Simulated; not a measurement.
Records of electronic-structure calculations. Some values are withheld and marked by numbers in brackets.

```json
{"subject": "W2NOS MXene bilayer (AA) in a perpendicular field", "lattice_ang": [[2.9206, -0.0, -0.0], [-1.4603, 2.5293, -0.0], [0.0, 0.0, 32.2758]], "atoms": [["S", 0.3333, 0.6667, 0.2788], ["W", 0.6667, 0.3333, 0.3307], ["N", 1.0, 0.0, 0.3785], ["W", 0.3333, 0.6667, 0.42], ["O", 0.6667, 0.3333, 0.4575], ["S", 0.3333, 0.6667, 0.543], ["W", 0.6667, 0.3333, 0.5948], ["N", 0.0, 1.0, 0.6425], ["W", 0.3333, 0.6667, 0.684], ["O", 0.6667, 0.3333, 0.7212]], "method": "plane-wave DFT, PBE-D3(BJ), built-in PAW (and 2 further levels or steps)", "program": "unnamed code", "settings_of_one_run": "cutoff 420 eV, 18×18×1 k-mesh, smearing width 0.05 eV, 2 layers, stack W2NOS MXene bilayer (AA), PAW set soft 2", "cost": "11 runs, 14 min in all on 4 threads of Arm Neoverse V1, shared host (the runs of this entry)", "notes": "The program’s warnings: xc potential rough in thin density. There is no gap over 0.03 eV, with or without the field. The first relaxation ran with spin and lost its moment, and the later runs have none; other magnetic states were not tried. Spin-orbit coupling is left out, which matters for the bands of elements this heavy. The MXene’s terminations sit over the metal atoms of its far layer; the site over carbon or nitrogen, which some compounds prefer, was not run.", "results": {"gap_without_field": "none", "work_function_upper_face": "6.11 eV", "step_between_the_vacuum_levels": "[1]", "equivalent_conductor_thickness_atoms_held": "15.9 Å", "equivalent_conductor_thickness_atoms_relaxed": "16.0 Å"}}
```

**Question.** What are the withheld values?

[1] step between the vacuum levels (W2NOS MXene bilayer, AA): 1.25 eV. The two faces differ: the vacuum level above lies 1.25 eV higher than the one below.

[Logs are printed without paths, hosts, clocks, repeated set-up lines and the standing remarks that a program may print on its own settings, such as how far it seeks lower states.]

[Hosts, paths, dates, database ids (printed as entryN), source tags and the programs' standing remarks are cut or masked in the printed files.]

[Maps of the electrostatic potential energy from the program leave out the sawtooth potential of an applied field or a dipole correction, so their vacuum need not be flat; planar profiles and work functions include it.]
